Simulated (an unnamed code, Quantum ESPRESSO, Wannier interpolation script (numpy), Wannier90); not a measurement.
# honeycomb sheet of Sb: topological class of the filled bands

Do the filled bands of honeycomb sheet of Sb carry a topological index?

Calculated with the unnamed code; PBE, plane waves, spinors with spin–orbit coupling.

## Step 1: Starting point

The cell holds 2 atoms: 2 Sb. Its edges and angles: a = 4.054 Å, b = 4.054 Å, c = 14.500 Å, α = 90.0°, β = 90.0°, γ = 120.0°. own sheet built from covalent radii, 13 A of vacuum; start for a relaxation. Vacuum lies along c.

 

## Step 2: Coarse relaxation

The built sheet is only a guess, so atoms and in-plane cell are relaxed first, cheaply: no spin–orbit coupling and a coarse mesh. The height of the cell is held.

File input.yaml:

```yaml
crystal:
  lattice:
    - [4.054035, 0.0, 0.0]
    - [-2.027018, 3.510897, 0.0]
    - [0.0, 0.0, 14.5]
  atoms:
    - { symbol: Sb, position: [0.33333333, 0.66666667, 0.55172414] }
    - { symbol: Sb, position: [0.66666667, 0.33333333, 0.44827586] }
kpoints:
  mp_grid: { grid: [5, 5, 1] }
scf:
  occupations: { method: fermi_dirac, width: 0.05 }
  max_iter: 100
  lower_state_search: "off"
hamiltonian:
  xc: pbe
  pseudopotentials: { kind: paw, paw: { folder: soft_1 } }
relax:
  adjacent_minimum: "off"
  f_tol: 0.05
  max_steps: 40
  cell: { fix: [c, alpha, beta] }
```

On the command line:

```
> dft run input.yaml --threads 4 --pin off --max-ram 10240MiB --backend cpu --events-out ev --progress --plain --runs-dir out
```

Numbers of over 12 decimals in the logs are rounded to 6 here.

The log of the run:

```text
Engine: dft, x86_64-unknown-linux-gnu
Pseudopotentials: kind: paw
Pseudopotential: Sb, paw, valence charge 15, recommended cutoff 420 eV (normal), soft_1/Sb.paw
Functional definition: PBE
  parameter kappa = 0.804
  parameter beta = 0.066725
  exchange = pbe_x(kappa = kappa, mu = beta*pi^2/3)
  correlation = pbe_c(beta = beta)
Crystal: 2 atoms, lattice volume = 206.383 Å³
[...]
--- Relaxed structure (4 steps of the walk, 3 accepted, 1 SCFs on fresh bases) ---
  F+E_penalty+E_count = -12968.94871118 eV   max|allowed force component| = 2.864e-2 eV/Å   (the final SCF, on the basis selected at the relaxed cell)
  cell:  # Å, volume = 214.6920 Å³
    - [4.134839, 2.9442894980760374e-7, 0]
    - [-2.067420, 3.580876, 0]
    - [0, 0, 14.5]
  atoms:
    - { symbol: Sb, position: [0.333333, 0.666667, 0.556199] }
    - { symbol: Sb, position: [0.666667, 0.333333, 0.443801] }
[key lines of the parts left out:]
SCF converged after 6 iterations
Free energy (F): -12968.948711 eV
Fermi energy:    -0.087776 eV
P = ⅓ Tr σ = 0.0035 GPa (0.035 kbar)
```

Wall time 2.5 s (4 threads of Intel Xeon Platinum 8259CL at 2.50GHz (Skylake/Cascade Lake), shared host); peak memory 0.49 GiB.

Step by step:

```csv
step,energy less that of the first step (eV),largest force component (eV/Å),pressure (GPa),volume (Å³)
1,0.0000,1.5430,1.68,206.38
2,0.1345,1.9474,-1.23,208.68
3,-0.1303,0.2262,-0.11,213.75
4,-0.1336,0.0284,0.00,214.69
5*,-0.1339,0.0286,0.00,214.69
```

Relaxation steps marked * repeat the geometry before them on a plane-wave basis chosen anew for their cell, so energy and pressure can jump there. Relaxation step 2 was tried and not accepted.

Forces are held to the 12 operations that the run works with; a distortion that breaks them can't arise in this run.

```csv
cell as run,before,after,change
a (Å),4.054,4.135,+2.0 %
b (Å),4.054,4.135,+2.0 %
```

The atoms that moved most (Å, along periodic axes as changes of fractional coordinates times the final cell, across vacuum about the mean position):

```csv
atom,dx,dy,dz,length
Sb1,0.000,0.000,0.065,0.065
Sb2,0.000,0.000,-0.065,0.065
```

Final coordinates:

```cif
data_structure
_symmetry_space_group_name_H-M 'P 1'
_symmetry_Int_Tables_number 1
_cell_length_a 4.1348
_cell_length_b 4.1348
_cell_length_c 14.5000
_cell_angle_alpha 90.000
_cell_angle_beta 90.000
_cell_angle_gamma 120.000
_cell_volume 214.69
loop_
_atom_site_label
_atom_site_type_symbol
_atom_site_fract_x
_atom_site_fract_y
_atom_site_fract_z
_atom_site_occupancy
Sb1 Sb 0.33333 0.66667 0.55620 1
Sb2 Sb 0.66667 0.33333 0.44380 1
```

## Step 3: Relaxation

A finer mesh and a tighter force limit carry the relaxation on; a new start also renews the basis for the changed cell.

input.yaml, the sections that differ from step 2:

```yaml
crystal:
  lattice:
    - [4.1348390426, 2.944e-07, 0.0]
    - [-2.0674197763, 3.5808755042, 0.0]
    - [0.0, 0.0, 14.5]
  atoms:
    - { symbol: Sb, position: [0.3333333333, 0.6666666667, 0.5561990088] }
    - { symbol: Sb, position: [0.6666666667, 0.3333333333, 0.4438009912] }
kpoints:
  mp_grid: { grid: [7, 7, 1] }
relax:
  adjacent_minimum: "off"
  f_tol: 0.01
  max_steps: 60
  cell: { fix: [c, alpha, beta] }
# scf, hamiltonian: as in step 2
```

The log of the run:

```text
[...]
Crystal: 2 atoms, lattice volume = 214.692 Å³
Basis set: ecut = 420 eV, 4129 PW (Γ), exchange–correlation on 60×60×200 points (8 copies of the dense FFT grid, shifted against one another)
Bands: 19, of which v1, the nominal top of the filled ones, is band 15 counted from 1 (14 counted from 0)
Symmetry: 12 space group operations
[...]
k-points: 8 of 49
[...]
-0.000000      -0.000283       0.000000
        0.000000       0.000000      -0.000282
  P = ⅓ Tr σ = -0.0003 GPa (-0.003 kbar)
--- Relaxed structure (4 steps of the walk, 3 accepted, 1 SCFs on fresh bases) ---
[...]
cell:  # Å, volume = 213.9329 Å³
    - [4.127523, 2.93903353976593e-7, 0]
    - [-2.063762, 3.574539, 0]
    - [0, 0, 14.5]
  atoms:
    - { symbol: Sb, position: [0.333333, 0.666667, 0.556240] }
    - { symbol: Sb, position: [0.666667, 0.333333, 0.443760] }
[key lines of the parts left out:]
SCF converged after 5 iterations
Free energy (F): -12968.985390 eV
Fermi energy:    -0.147799 eV
```

Run time: 2.8 s. Hardware: 4 threads; peak memory 0.5 GiB.

Step by step:

```csv
step,energy less that of the first step (eV),largest force component (eV/Å),pressure (GPa),volume (Å³)
1,0.0000,0.0125,-0.04,214.69
2,-0.0001,0.0130,0.00,214.11
3,-0.0001,0.0161,0.00,213.73
4,-0.0001,0.0000,0.00,213.93
5*,-0.0001,0.0000,0.00,213.93
```

Relaxation steps marked * repeat the geometry before them on a plane-wave basis chosen anew for their cell, so energy and pressure can jump there. Relaxation step 3 was tried and not accepted.

Forces are held to the 12 operations that the run works with; a distortion that breaks them can't arise in this run.

```csv
cell as run,before,after,change
a (Å),4.135,4.128,-0.2 %
b (Å),4.135,4.128,-0.2 %
```

The relaxed structure:

```
Sb
1.0
     4.12752    0.00000    0.00000
    -2.06376    3.57454    0.00000
     0.00000    0.00000   14.50000
Sb
2
Direct
  0.33333 0.66667 0.55624
  0.66667 0.33333 0.44376
```

## Step 4: The state with spin–orbit coupling, the unnamed code

Spin–orbit coupling can change the order of the bands, so the run uses two-component states.

File input.yaml:

```yaml
crystal:
  lattice:
    - [4.1275227164, 2.939e-07, 0.0]
    - [-2.0637616127, 3.5745393801, 0.0]
    - [0.0, 0.0, 14.5]
  atoms:
    - { symbol: Sb, position: [0.3333333333, 0.6666666667, 0.5562398215] }
    - { symbol: Sb, position: [0.6666666667, 0.3333333333, 0.4437601785] }
kpoints:
  mp_grid: { grid: [6, 6, 1] }
  band_path:
    path:
      - [0.0, 0.0, 0.0]
      - [0.5, 0.0, 0.0]
      - [0.3333333333, 0.3333333333, 0.0]
      - [0.0, 0.0, 0.0]
    npoints: 15
scf:
  occupations: { method: fermi_dirac, width: 0.05 }
  n_extra_bands: 8
  max_iter: 120
  lower_state_search: "off"
hamiltonian:
  xc: pbe
  pseudopotentials: { kind: paw_fr, paw: { folder: soft_1 } }
magnetization:
  noncollinear: true
  spin_orbit: true
output:
  write_bands: true
  eigenvalues: true
checkpoint:
  write: ck
```

The log of the run:

```text
[...]
non-collinear run that drives no moment, with spin-orbit: no starting moment large enough to seed its density (crystal.atoms[].spin), no starting occupations that ask for one, no magnetisation constraint and no magnetic field, so the semilocal B_xc is pinned to zero
Crystal: 2 atoms, lattice volume = 213.933 Å³
Basis set: ecut = 420 eV, 4105 PW (Γ)
[...]
k-point 0: bands = [... 26 lower, -0.8448, -0.8448, -0.5070, -0.5070, 0.7439, 0.7439, 1.8060, 1.8060, ... 4 higher]
  k-point 1: bands = [... 26 lower, -1.4740, -1.4740, -1.0676, -1.0676, 0.9869, 0.9869, 2.4092, 2.4092, ... 4 higher]
  k-point 2: bands = [... 26 lower, -2.1239, -2.1239, -1.5077, -1.5077, 0.5456, 0.5456, 2.3193, 2.3193, ... 4 higher]
  k-point 6: bands = [... 26 lower, -2.6322, -2.6322, -2.4531, -2.4531, 0.7844, 0.7844, 2.7635, 2.7635, ... 4 higher]
[key lines of the parts left out:]
SCF converged after 7 iterations
Magnetization: |M| = 0.0000 μB,  M = (+0.0000, +0.0000, +0.0000) μB
Free energy (F): -12973.799095 eV
Fermi energy:    -0.025637 eV
```

The job ended after 10 s (4 threads; peak memory 0.88 GiB; 38 s of CPU time).

Numbers from this step:

```yaml
fermi_energy: -0.02564 eV
gap_the_smaller_of_mesh_and_path: 1.034 eV
```

The run, held to time reversal, converged; its Fermi energy lies at -0.03 eV on this program's zero.

## Step 5: Topological invariants

The run restarts from the converged density, follows the filled states over planes of the zone, and reads parities where the symmetry of the state allows it.

input.yaml, the sections that differ from step 4:

```yaml
kpoints:
  mp_grid: { grid: [6, 6, 1] }
checkpoint:
  read: ck
output:
  topological_invariants: true
# crystal, scf, hamiltonian, magnetization: as in step 4
```

The log of the run:

```text
[...]
Crystal: 2 atoms, lattice volume = 213.933 Å³
Basis set: ecut = 420 eV, 4105 PW (Γ)
Bands: 38, of which v1, the nominal top of the filled ones, is band 30 counted from 1 (29 counted from 0)
Symmetry: 12 space group operations + 12 with time reversal
[...]
k-points: 7 of 36
[...]
--- Topological invariants of the lowest 30 bands, as many as the electrons (of this functional, at the state reached) ---
  two sampled axes: the sheet's index is ν = 0
  bands 30 and 31 are separated throughout the plane, as estimated from the states at the SCF's k-points
  smallest direct gap kept (no minimum is searched for): 1.2509 eV, known to 3.0e-4 eV, at k = (0.0000, 0.0000, 0.0000) in reciprocal vectors
  plane       ν
  k3 = 0      0
[key lines of the parts left out:]
Converged-ψ floor refinement (derivative, response, wavefunction or occupation consumer): ⟨swp⟩=6.9  Hψ=1092  notcnv=0
SCF converged after 3 iterations
Magnetization: |M| = 0.0000 μB,  M = (+0.0000, +0.0000, +0.0000) μB
Free energy (F): -12973.799095 eV
Fermi energy:    -0.025679 eV
```

Elapsed: 8.3 s, on 4 threads; peak memory 0.92 GiB.

Planes of the zone:

```csv
normal,place,result
b3,centre,ν = 0
```

Odd-parity filled bands at the time-reversal-invariant points:

```csv
k,odd bands
"(0.0, 0.0, 0.0)",12
"(0.0, 0.5, 0.0)",16
"(0.5, 0.0, 0.0)",16
"(0.5, 0.5, 0.0)",16
```

The Z₂ index is 0: no edge states are protected by time reversal.

## Step 6: Outcome

```json
{
  "direct gap between filled and empty bands": "open",
  "Z₂ index of the sheet": "0"
}
```

What this shows: The Z₂ index is 0: no edge states are protected by time reversal.

[Logs and program files are shortened in this print: banners, set-up blocks, solver, clock and traceback lines can be left out without a mark of their own.]

[Logs are printed without paths, hosts, clocks, repeated set-up lines and the standing remarks that a program may print on its own settings, such as how far it seeks lower states.]

[Hosts, paths, dates, database ids (printed as entryN), source tags and the programs' standing remarks are cut or masked in the printed files.]

[Where a cell is said to come from a database of computed structures, the database is the Materials Project.]

[Lattice constants of own cells that a recipe calls measured were typed without a cited source.]

[This study's Quantum ESPRESSO runs used version 7.5.]
